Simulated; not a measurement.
# SnPb (model cell, started as NiAs type): phonons and vibrational spectra, part 2 of 2

The cell of SnPb (model cell, started as NiAs type) is at rest. What are its phonons? After the zone centre comes a 3×3×2 q mesh on a 12×12×6 k mesh.

DFT LDA, scalar-relativistic, plane waves, PAW; PAW set soft_1.

So far. Step 2 (Zone-centre response): Before it was imposed, the acoustic sum rule was missed by 1.2e-4 eV/Å². Small misses are needed for a sound result but don't prove that mesh and cutoff are converged. The lowest optical mode is real, 54.4 cm⁻¹.

The structure was built from a prototype and need not be the compound's stable phase.

## (3) The dispersion (continued)

Phonopy on the run's constants, 15x15x7 mesh, Gaussian sigma 2.0 cm-1. Interpolated from a 3×3×2 q mesh. The partial phonon density of states by wavenumber; read off at these points; values in 1/cm⁻¹/cell:

```csv
wavenumber (cm⁻¹),Pb,Sn
-35.0,0,0
-30.0,1.9e-4,1.7e-4
-25.0,0.00701,0.00617
-20.0,0.0202,0.0160
-15.0,0.0254,0.0147
-10.0,0.0209,0.0118
-5.0,0.00759,0.00422
0.0,0.00413,0.00214
5.0,0.0102,0.00556
10.0,0.0321,0.0185
13.1,0.0512,0.0301
15.0,0.0458,0.0268
20.0,0.0483,0.0248
25.0,0.0354,0.0176
30.0,0.0570,0.0291
31.9,0.0651,0.0326
35.0,0.0476,0.0218
40.0,0.0653,0.0278
41.3,0.0743,0.0309
45.0,0.0626,0.0221
50.0,0.0832,0.0243
55.0,0.104,0.0201
60.0,0.136,0.0140
61.2,0.138,0.0114
65.0,0.0726,0.00374
70.0,0.00430,1.6e-4
75.0,2.1e-4,0.00639
80.0,0.00824,0.0806
85.0,0.0277,0.167
90.0,0.0407,0.137
95.0,0.0522,0.129
100.0,0.0516,0.112
105.0,0.0610,0.114
107.3,0.0642,0.125
110.0,0.0607,0.124
115.0,0.00882,0.0179
120.0,8.9e-5,1.6e-4
125.0,0,0
```

Symmetry leaves 6 wavevectors to solve. The lowest mode among them, the acoustic zeros apart, lies at q = (0.333, 0.333, 0) and is imaginary, 24.7i cm⁻¹, so the energy falls along it.

## (4) Another isotope, element Pb, natural mass 207.2 amu

An isotope changes the mass and not the force constants, so no new electronic calculation is needed; the shifts show which modes move this element.

The same force constants with the mass of Pb changed from 207.200 to 203.973 u (phonopy, no LO-TO term). Both lists are sorted by frequency; levels can cross, so a row need not hold one and the same mode. Modes under 3 cm⁻¹ are left out. Isotope shifts, by row, the first 40 of 45 rows:

```csv
q,rank,natural mass (cm⁻¹),changed mass (cm⁻¹)
0 0 0,4,54.39,54.82
0 0 0,5,54.39,54.82
0 0 0,6,70.6,71.15
0 0 0,7,80.6,80.6
0 0 0,8,80.6,80.6
0 0 0,9,96.92,97.2
0 0 0,10,96.92,97.2
0 0 0,11,97.45,97.45
0 0 0,12,117.8,118.2
0 0 -0.5,1,35.4,35.6
0 0 -0.5,2,35.4,35.6
0 0 -0.5,3,35.4,35.6
0 0 -0.5,4,35.4,35.6
0 0 -0.5,5,51.57,51.87
0 0 -0.5,6,51.57,51.87
0 0 -0.5,7,88.61,88.8
0 0 -0.5,8,88.61,88.8
0 0 -0.5,9,88.61,88.8
0 0 -0.5,10,88.61,88.8
0 0 -0.5,11,92.6,92.8
0 0 -0.5,12,92.6,92.8
0 0.3333 0,1,-14.3,-14.37
0 0.3333 0,2,8.84,8.88
0 0.3333 0,3,20.08,20.19
0 0.3333 0,4,53.83,54.19
0 0.3333 0,5,59.17,59.63
0 0.3333 0,6,63.31,63.74
0 0.3333 0,7,79.45,79.52
0 0.3333 0,8,80.1,80.1
0 0.3333 0,9,92.87,92.98
0 0.3333 0,10,99.33,99.61
0 0.3333 0,11,101.7,102
0 0.3333 0,12,109.3,109.5
0 0.3333 -0.5,1,21.68,21.79
0 0.3333 -0.5,2,21.68,21.79
0 0.3333 -0.5,3,37.13,37.34
0 0.3333 -0.5,4,37.13,37.34
0 0.3333 -0.5,5,55.1,55.45
0 0.3333 -0.5,6,55.1,55.45
0 0.3333 -0.5,7,91.53,91.74
```

A mode of this element alone would shift by +0.79 %. The highest zone-centre frequency without the field goes from 117.8 to 118.2 cm⁻¹ (+0.3 %). The product of the frequency ratios over all optical modes at Γ is 1.033; the product rule, (m/m′)^(3k/2) (M′/M)^(3/2) with k = 2 such atoms and M the mass of the cell, gives 1.033.

## (5) Another isotope, element Sn, natural mass 118.71 amu

The same for Sn, from 118.71 to 123.91 u.

The same force constants with the mass of Sn changed from 118.710 to 123.905 u (phonopy, no LO-TO term). Both lists are sorted by frequency; levels can cross, so a row need not hold one and the same mode. Modes under 3 cm⁻¹ are left out. Isotope shifts, by row, the first 40 of 45 rows:

```csv
q,rank,natural mass (cm⁻¹),changed mass (cm⁻¹)
0 0 0,4,54.39,54.39
0 0 0,5,54.39,54.39
0 0 0,6,70.6,70.6
0 0 0,7,80.6,78.89
0 0 0,8,80.6,78.89
0 0 0,9,96.92,95.39
0 0 0,10,96.92,95.62
0 0 0,11,97.45,95.62
0 0 0,12,117.8,116.2
0 0 -0.5,1,35.4,35.18
0 0 -0.5,2,35.4,35.18
0 0 -0.5,3,35.4,35.18
0 0 -0.5,4,35.4,35.18
0 0 -0.5,5,51.57,51.27
0 0 -0.5,6,51.57,51.27
0 0 -0.5,7,88.61,87.26
0 0 -0.5,8,88.61,87.26
0 0 -0.5,9,88.61,87.26
0 0 -0.5,10,88.61,87.26
0 0 -0.5,11,92.6,91.18
0 0 -0.5,12,92.6,91.18
0 0.3333 0,1,-14.3,-14.19
0 0.3333 0,2,8.84,8.76
0 0.3333 0,3,20.08,19.96
0 0.3333 0,4,53.83,53.66
0 0.3333 0,5,59.17,59.17
0 0.3333 0,6,63.31,63.11
0 0.3333 0,7,79.45,77.98
0 0.3333 0,8,80.1,78.41
0 0.3333 0,9,92.87,91.21
0 0.3333 0,10,99.33,97.97
0 0.3333 0,11,101.7,100.5
0 0.3333 0,12,109.3,107.6
0 0.3333 -0.5,1,21.68,21.5
0 0.3333 -0.5,2,21.68,21.5
0 0.3333 -0.5,3,37.13,36.9
0 0.3333 -0.5,4,37.13,36.9
0 0.3333 -0.5,5,55.1,54.85
0 0.3333 -0.5,6,55.1,54.85
0 0.3333 -0.5,7,91.53,90.16
```

A mode of this element alone would shift by -2.12 %. The highest zone-centre frequency without the field goes from 117.8 to 116.2 cm⁻¹ (-1.3 %). The product of the frequency ratios over all optical modes at Γ is 0.901; the product rule, (m/m′)^(3k/2) (M′/M)^(3/2) with k = 2 such atoms and M the mass of the cell, gives 0.901.

## (6) Outcome

```json
{"space group (within 0.01 Å)": "P6_3/mmc", "volume per atom": "29.3 Å³", "electronic character": "no gap on this mesh", "highest optical mode at the zone centre (no LO-TO term)": "118 cm⁻¹", "lowest optical zone-centre mode": "54.4 cm⁻¹", "lowest mode on the q mesh (acoustic modes at Γ apart)": "-24.7 cm⁻¹", "highest frequency on the path or at a solved wavevector": "118 cm⁻¹", "imaginary modes on the 3×3×2 q mesh": "yes"}
```

**Reading.** Modes are clearly imaginary (beyond 10i cm⁻¹) at 3 of the 6 irreducible wavevectors, most at q = (0.333, 0.333, 0) (24.7i cm⁻¹), so this structure is not a minimum of the energy. The optical modes at Γ span 54 to 118 cm⁻¹. With no gap, or one that is small against the smearing, the frequencies hang on the k mesh and the smearing, most of all near Kohn anomalies. Spin-orbit coupling is left out, which can matter for the heavy elements here. The PAW files were made for PBE and serve the other functionals too. The starting cell was built on a prototype and not taken from a measurement, so the phase need not exist. These are harmonic frequencies at zero temperature: anharmonic shifts, linewidths and thermal expansion are left out.

Measured cost: 26 min on 4 threads of Arm Neoverse V1, shared host (DFPT phonons, LDA, SnPb, 4 atoms, k-mesh 12×12×6, cutoff 420 eV, q-mesh 3×3×2).

[Logs are printed without paths, hosts, clocks, repeated set-up lines and the standing remarks that a program may print on its own settings, such as how far it seeks lower states.]

[Hosts, paths, dates, database ids (printed as entryN), source tags and the programs' standing remarks are cut or masked in the printed files.]
